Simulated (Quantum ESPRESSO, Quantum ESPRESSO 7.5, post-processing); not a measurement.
# 1T-CdBr2, 1 layer: k-mesh convergence

Which setting serves for 1T-CdBr2, 1 layer? The runs below step through one kind of setting.

Method: plane-wave DFT, PBE, SG15 norm-conserving pseudopotentials, in Quantum ESPRESSO 7.5.

This is a report of a sequence of runs, with most program output left out.

**1. Set-up**

The cell holds 3 atoms: 2 Br and 1 Cd. Its edges and angles: a = 4.070 Å, b = 4.070 Å, c = 19.169 Å, α = 90.0°, β = 90.0°, γ = 120.0°. It derives from CdBr2. Vacuum lies along c.

**2. SCF with pw.x: 18×18×1 points**

The first run is the reference of the series.

File c0.in:

```
&control
  prefix = 'c0'
  outdir = './out'
  pseudo_dir = './pseudo'
  calculation = 'scf'
  tprnfor = .true.
/
&system
  ibrav = 0
  nat = 3
  ntyp = 2
  ecutwfc = 60
  ecutrho = 240
  occupations = 'smearing'
  smearing = 'fd'
  degauss = 0.004
  assume_isolated = 'esm'
  esm_bc = 'bc1'
/
&electrons
  conv_thr = 1e-07
  mixing_beta = 0.4
  electron_maxstep = 120
  mixing_mode = 'local-TF'
/
ATOMIC_SPECIES
  Br  79.9040  Br_ONCV_PBE-1.2.upf
  Cd  112.4140  Cd_ONCV_PBE-1.2.upf
CELL_PARAMETERS angstrom
  4.07000000000000 0.00000000000000 0.00000000000000
  -2.03500000000000 3.52472339340267 0.00000000000000
  0.00000000000000 0.00000000000000 19.16897272151281
ATOMIC_POSITIONS crystal
  Br  0.666666666667 0.333333333333 -0.056575090200
  Cd  0.000000000000 0.000000000000 0.000000000000
  Br  0.333333333333 0.666666666667 0.056575090200
K_POINTS automatic
  18 18 1 0 0 0
```

The run is started by

```console
$ OMP_NUM_THREADS=1 mpirun -n 4 pw.x -nk 4 -in c0.in > c0.out
```

It took 2.9 min on 4 MPI ranks of Intel Xeon Platinum 8488C (Sapphire Rapids), shared host; peak memory 0.72 GiB; 11 min of CPU time.

This step gave:

```
free energy                                                    : -4964.7580 eV
Fermi energy                                                   : -4.603 eV
valence top, on the run's zero                                 : -6.753 eV
conduction bottom, on the run's zero                           : -3.455 eV
gap by band count                                              : 3.298 eV
vacuum line at the lower end of the cell, over the valence top : 6.753 eV
vacuum line at the upper end of the cell, over the valence top : 6.753 eV
```

Electrostatic potential energy of an electron; zero at the highest filled level of the SCF mesh. Table of potential energy, planar mean by z:

z (Å), potential energy, planar mean (eV) and a bar from the least value:
```
     -9.5        6.8 ##############################
     -9.0        6.8 ##############################
     -8.5        6.8 ##############################
     -8.0        6.8 ##############################
     -7.5        6.8 ##############################
     -7.0        6.8 ##############################
     -6.5        6.8 ##############################
     -6.0        6.8 ##############################
     -5.5        6.8 ##############################
     -5.0        6.8 ##############################
     -4.5        6.8 ##############################
     -4.0        6.7 ##############################
     -3.5        6.7 ##############################
     -3.0        6.6 ##############################
     -2.5        6.2 #############################
     -2.0        4.4 ##########################
     -1.5       -0.7 #################
     -1.0       -4.8 ##########
     -0.5       -6.4 #######
      0.0      -10.3 
      0.5       -6.4 #######
      1.0       -4.8 ##########
      1.5       -0.7 #################
      2.0        4.4 ##########################
      2.5        6.2 #############################
      3.0        6.6 ##############################
      3.5        6.7 ##############################
      4.0        6.7 ##############################
      4.5        6.8 ##############################
      5.0        6.8 ##############################
      5.5        6.8 ##############################
      6.0        6.8 ##############################
      6.5        6.8 ##############################
      7.0        6.8 ##############################
      7.5        6.8 ##############################
      8.0        6.8 ##############################
      8.5        6.8 ##############################
      9.0        6.8 ##############################
```

The program's own clock; routines nest. Time by routine:

| routine | wall time (s) | calls |
| --- | --- | --- |
| PWSCF | 171.9 | 1 |
| electrons | 168.5 | 1 |
| c_bands | 145.9 | 18 |
| cegterg | 120.8 | 199 |
| h_psi | 96.17 | 2674 |
| vloc_psi | 81.53 | 2674 |
| fftw | 69.9 | 51370 |
| mix_rho | 12.72 | 18 |
| sum_band | 7.92 | 18 |
| calbec | 7.73 | 2714 |
| h_psi:calbec | 7.56 | 2674 |
| add_vuspsi | 6.31 | 2674 |
| ffts | 4.15 | 2081 |
| init_run | 2.97 | 1 |

The vacuum levels are read from the outermost 0.7 Å of the cell on either side.

The run needed 18 iterations to bring the estimated error under 1e-07 Ry; the largest force on any atom, held or free, is 3.32 eV/Å, so this geometry is far from relaxed and its levels are not those of the real material.

Inside the slab this potential holds the local part of the pseudopotentials, which can be repulsive at the nuclei; only its value in the vacuum has a meaning of its own.

**3. Ground state: 13×13×1 points**

c1.in is the input of step 2 with these lines changed:

```diff
@@ -1,3 +1,3 @@
 &control
-  prefix = 'c0'
+  prefix = 'c1'
   outdir = './out'
@@ -37,2 +37,2 @@
 K_POINTS automatic
-  18 18 1 0 0 0
+  13 13 1 0 0 0
```

The run is started by

```console
$ OMP_NUM_THREADS=1 mpirun -n 4 pw.x -nk 4 -in c1.in > c1.out
```

Elapsed: 2 min, on 4 MPI ranks; peak memory 0.65 GiB.

This step gave:

- Fermi energy: -4.639 eV
- valence top, on the run's zero: -6.758 eV
- conduction bottom, on the run's zero: -3.456 eV
- gap by band count: 3.302 eV
- vacuum line at the lower end of the cell, over the valence top: 6.758 eV
- vacuum line at the upper end of the cell, over the valence top: 6.758 eV

The program's own clock; routines nest. Time by routine:

| routine | wall time (s) | calls |
| --- | --- | --- |
| PWSCF | 116.4 | 1 |
| electrons | 113.7 | 1 |
| c_bands | 89.26 | 24 |
| cegterg | 77.54 | 155 |
| h_psi | 62.36 | 1900 |
| vloc_psi | 52.92 | 1900 |
| fftw | 46.43 | 35778 |
| mix_rho | 16.08 | 24 |
| sum_band | 6.12 | 24 |
| ffts | 5.35 | 2757 |
| calbec | 4.99 | 1924 |
| h_psi:calbec | 4.9 | 1900 |
| add_vuspsi | 4.04 | 1900 |
| init_run | 2.38 | 1 |

Counted from each run's own zero (the valence top), the vacuum level differs from the first run's by +5 meV.

**4. Self-consistent run: 9×9×1 points**

c2.in is the input of step 3 with these lines changed:

```diff
@@ -1,3 +1,3 @@
 &control
-  prefix = 'c1'
+  prefix = 'c2'
   outdir = './out'
@@ -37,2 +37,2 @@
 K_POINTS automatic
-  13 13 1 0 0 0
+  9 9 1 0 0 0
```

The run is started by

```console
$ OMP_NUM_THREADS=1 mpirun -n 4 pw.x -nk 4 -in c2.in > c2.out
```

Run time: 72 s. Hardware: 4 MPI ranks; peak memory 0.6 GiB.

This step gave:

```
Fermi energy                         : -4.600 eV
conduction bottom, on the run's zero : -3.453 eV
gap by band count                    : 3.305 eV
```

The program's own clock; routines nest. Time by routine:

| routine | wall time (s) | calls |
| --- | --- | --- |
| PWSCF | 71.08 | 1 |
| electrons | 68.76 | 1 |
| c_bands | 46.98 | 24 |
| cegterg | 40.36 | 78 |
| h_psi | 32.82 | 966 |
| vloc_psi | 28.04 | 966 |
| fftw | 24.65 | 18128 |
| mix_rho | 16.09 | 24 |
| ffts | 5.49 | 2847 |
| sum_band | 3.42 | 24 |
| calbec | 2.5 | 978 |
| h_psi:calbec | 2.45 | 966 |
| init_run | 2.1 | 1 |
| add_vuspsi | 2.08 | 966 |

Counted from each run's own zero (the valence top), the vacuum level differs from the first run's by +5 meV.

**5. SCF with pw.x: 7×7×1 points**

c3.in is the input of step 4 with these lines changed:

```diff
@@ -1,3 +1,3 @@
 &control
-  prefix = 'c2'
+  prefix = 'c3'
   outdir = './out'
@@ -37,2 +37,2 @@
 K_POINTS automatic
-  9 9 1 0 0 0
+  7 7 1 0 0 0
```

The run is started by

```console
$ OMP_NUM_THREADS=1 mpirun -n 4 pw.x -nk 2 -in c3.in > c3.out
```

It took 36 s on 4 MPI ranks; peak memory 0.45 GiB.

Numbers from this step:

```
free energy                                                    : -4964.7579 eV
Fermi energy                                                   : -4.544 eV
valence top, on the run's zero                                 : -6.766 eV
conduction bottom, on the run's zero                           : -3.455 eV
gap by band count                                              : 3.311 eV
vacuum line at the lower end of the cell, over the valence top : 6.766 eV
vacuum line at the upper end of the cell, over the valence top : 6.766 eV
```

The program's own clock; routines nest. Time by routine:

| routine | wall time (s) | calls |
| --- | --- | --- |
| PWSCF | 35.76 | 1 |
| electrons | 34.77 | 1 |
| c_bands | 26.7 | 17 |
| cegterg | 23.3 | 75 |
| h_psi | 18.44 | 1115 |
| vloc_psi | 15.78 | 1115 |
| fftw | 14.29 | 20384 |
| mix_rho | 5.64 | 17 |
| ffts | 2.32 | 1949 |
| sum_band | 1.62 | 17 |
| calbec | 1.44 | 1131 |
| h_psi:calbec | 1.41 | 1115 |
| add_vuspsi | 1.12 | 1115 |
| init_run | 0.84 | 1 |

Counted from each run's own zero (the valence top), the vacuum level differs from the first run's by +12 meV.

**6. Ground state: 5×5×1 points**

c4.in is the input of step 5 with these lines changed:

```diff
@@ -1,3 +1,3 @@
 &control
-  prefix = 'c3'
+  prefix = 'c4'
   outdir = './out'
@@ -37,2 +37,2 @@
 K_POINTS automatic
-  7 7 1 0 0 0
+  5 5 1 0 0 0
```

The run is started by

```console
$ OMP_NUM_THREADS=1 mpirun -n 4 pw.x -nk 2 -in c4.in > c4.out
```

Run time: 30 s. Hardware: 4 MPI ranks; peak memory 0.44 GiB; 2 min of CPU time.

Numbers from this step:

```
free energy                                                    : -4964.7564 eV
Fermi energy                                                   : -5.428 eV
valence top, on the run's zero                                 : -6.776 eV
conduction bottom, on the run's zero                           : -3.454 eV
gap by band count                                              : 3.322 eV
vacuum line at the lower end of the cell, over the valence top : 6.776 eV
vacuum line at the upper end of the cell, over the valence top : 6.776 eV
```

The program's own clock; routines nest. Time by routine:

| routine | wall time (s) | calls |
| --- | --- | --- |
| PWSCF | 28.78 | 1 |
| electrons | 27.85 | 1 |
| c_bands | 20.33 | 16 |
| cegterg | 18.44 | 53 |
| h_psi | 14.69 | 820 |
| vloc_psi | 12.65 | 820 |
| fftw | 11.55 | 14986 |
| mix_rho | 5.52 | 16 |
| ffts | 2.3 | 1803 |
| sum_band | 1.22 | 16 |
| calbec | 1.1 | 832 |
| h_psi:calbec | 1.08 | 820 |
| add_vuspsi | 0.86 | 820 |
| init_run | 0.82 | 1 |

Counted from each run's own zero (the valence top), the vacuum level differs from the first run's by +22 meV.

**7. SCF with pw.x: 3×3×1 points**

c5.in is the input of step 6 with these lines changed:

```diff
@@ -1,3 +1,3 @@
 &control
-  prefix = 'c4'
+  prefix = 'c5'
   outdir = './out'
@@ -37,2 +37,2 @@
 K_POINTS automatic
-  5 5 1 0 0 0
+  3 3 1 0 0 0
```

The run is started by

```console
$ OMP_NUM_THREADS=1 mpirun -n 4 pw.x -nk 1 -in c5.in > c5.out
```

Run time: 15 s. Hardware: 4 MPI ranks; peak memory 0.35 GiB.

This step gave:

| Quantity | Value |
| --- | --- |
| free energy | -4964.7129 eV |
| Fermi energy | -4.721 eV |
| valence top, on the run's zero | -6.789 eV |
| conduction bottom, on the run's zero | -3.429 eV |
| gap by band count | 3.359 eV |
| vacuum line at the lower end of the cell, over the valence top | 6.789 eV |
| vacuum line at the upper end of the cell, over the valence top | 6.789 eV |

The program's own clock; routines nest. Time by routine:

| routine | wall time (s) | calls |
| --- | --- | --- |
| PWSCF | 14.02 | 1 |
| electrons | 13.3 | 1 |
| c_bands | 9.2 | 21 |
| cegterg | 8.92 | 67 |
| h_psi | 7.04 | 772 |
| vloc_psi | 6.09 | 772 |
| fftw | 5.91 | 16153 |
| mix_rho | 2.94 | 21 |
| ffts | 1.33 | 2345 |
| sum_band | 0.7 | 21 |
| init_run | 0.64 | 1 |
| calbec | 0.53 | 784 |
| h_psi:calbec | 0.52 | 772 |
| hinit0 | 0.5 | 1 |

Counted from each run's own zero (the valence top), the vacuum level differs from the first run's by +35 meV.

**8. The series side by side**

All levels:

| level | vacuum level over the valence top (eV) | its change from the first (meV) | energy from the first (meV an atom) | SCF iterations | wall time (s) | peak memory (GiB) | CPU time (s) |
| --- | --- | --- | --- | --- | --- | --- | --- |
| 18×18×1 points | 6.753 | 0 | 0 | 18 | 172.8 | 0.72 | 689.5 |
| 13×13×1 points | 6.758 | 4.888 | 2.72e-4 | 24 | 117.1 | 0.65 | 467.3 |
| 9×9×1 points | 6.758 | 5.033 | 8.16e-4 | 24 | 71.86 | 0.6 | 286.2 |
| 7×7×1 points | 6.766 | 12.41 | 0.02386 | 17 | 36.48 | 0.45 | 144.9 |
| 5×5×1 points | 6.776 | 22.08 | 0.5153 | 16 | 29.52 | 0.44 | 117 |
| 3×3×1 points | 6.789 | 35.28 | 15.03 | 21 | 14.76 | 0.35 | 57.94 |

**9. What came out**

| Quantity | Value |
| --- | --- |
| vacuum level over the valence top, 18×18×1 points | 6.753 eV |
| cheapest step of the main series that, with all steps before it, keeps the vacuum level within 20 meV of the first | 7×7×1 points: +12 meV, 2.4 min of CPU time against 11 min |
| setting with the largest shift of the level | 3×3×1 points: +35 meV |

What this shows: The cheapest step of the main series that, with all steps before it, keeps the vacuum level within 20 meV of the first is 7×7×1 points: +12 meV, 2.4 min of CPU time against 11 min. Over the series the energy moves by up to 15.0 meV an atom and the vacuum level by up to 35 meV. The error of the level grows in size as the mesh thins. The zero is the highest filled level on the mesh, so the level hangs on whether a mesh holds the k-point of the valence top. The times come from a shared host and are rough. Peak memory is sampled during the run and can miss the peak. The geometry is as built, not relaxed.

[Logs are printed without paths, hosts, clocks, repeated set-up lines and the standing remarks that a program may print on its own settings, such as how far it seeks lower states.]

[Hosts, paths, dates, database ids (printed as entryN), source tags and the programs' standing remarks are cut or masked in the printed files.]

[Maps of the electrostatic potential energy from the unnamed code leave out the sawtooth potential of an applied field or a dipole correction, so their vacuum need not be flat; planar profiles and work functions include it.]
